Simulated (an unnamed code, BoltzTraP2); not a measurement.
## MgHgSe2 (invented, CuAu-ordered zincblende type): band edges, effective masses and transport: cost of one run

unnamed code; DFT PBE, scalar-relativistic, plane waves, PAW. The cell holds 4 atoms.

Input file input.yaml:

```yaml
crystal:
  lattice:
    - [4.3557356819, 0.0, 0.0]
    - [0.0, 4.3557356819, 0.0]
    - [0.0, 0.0, 6.0530129344]
  atoms:
    - { symbol: Mg, position: [0.0, 0.0, 0.0] }
    - { symbol: Hg, position: [0.5, 0.5, 0.5] }
    - { symbol: Se, position: [0.0, 0.5, 0.2351586758] }
    - { symbol: Se, position: [0.5, 0.0, 0.7648413242] }
kpoints:
  mp_grid: { grid: [8, 8, 6] }
hamiltonian:
  xc: pbe
scf:
  occupations: { method: fixed }
output:
  forces: true
  stress: true
  eigenvalues: true
relax:
  adjacent_minimum: "off"
  f_tol: 0.001
  max_steps: 60
  cell: { stress_tol: 0.01 }
```

The run is started by

```bash
dft run input.yaml --threads 2 --pin off --max-ram 5120MiB --backend cpu --events-out ev --progress --plain --runs-dir out
```

The cutoff in use is 420 eV. For reference, a run of the same kind (4 atoms, 30 k-points, 38 bands and 2,277 plane waves; 26 SCF cycles) took 20 s and 0.42 GiB on the same hardware.

**Question.** How long does this run take on 2 threads of Arm Neoverse V2, shared host, and how much memory does it need?

A cutoff of 420 eV is a sphere of radius 10.5 Å⁻¹, so a cell of 115 Å³ holds about V·G³/6π² = 2,244 plane waves. At two electrons a band, the 62 electrons need 31 bands, and 7 more are carried. Symmetry cuts the 8×8×6 mesh from 384 to 60 points. The run has 60 k-points, 38 bands and 2,261 plane waves. Taking the work of a cycle as k-points × spins × bands × plane waves, that is 2 times the reference, or 40 s at the reference's 26 cycles. The run needed as many. One copy of the wavefunctions takes 0.077 GiB at 16 bytes a coefficient, against 0.039 GiB in the reference; grids, projectors and work arrays come on top. Measured: about 42 s, with a peak of 0.49 GiB. The estimate holds within 25 %.

[Launcher and loader lines and one remark on files are left out of these logs.]

[Logs are printed without paths, hosts, clocks, repeated set-up lines and the standing remarks that a program may print on its own settings, such as how far it seeks lower states.]

[Hosts, paths, dates, database ids (printed as entryN), source tags and the programs' standing remarks are cut or masked in the printed files.]
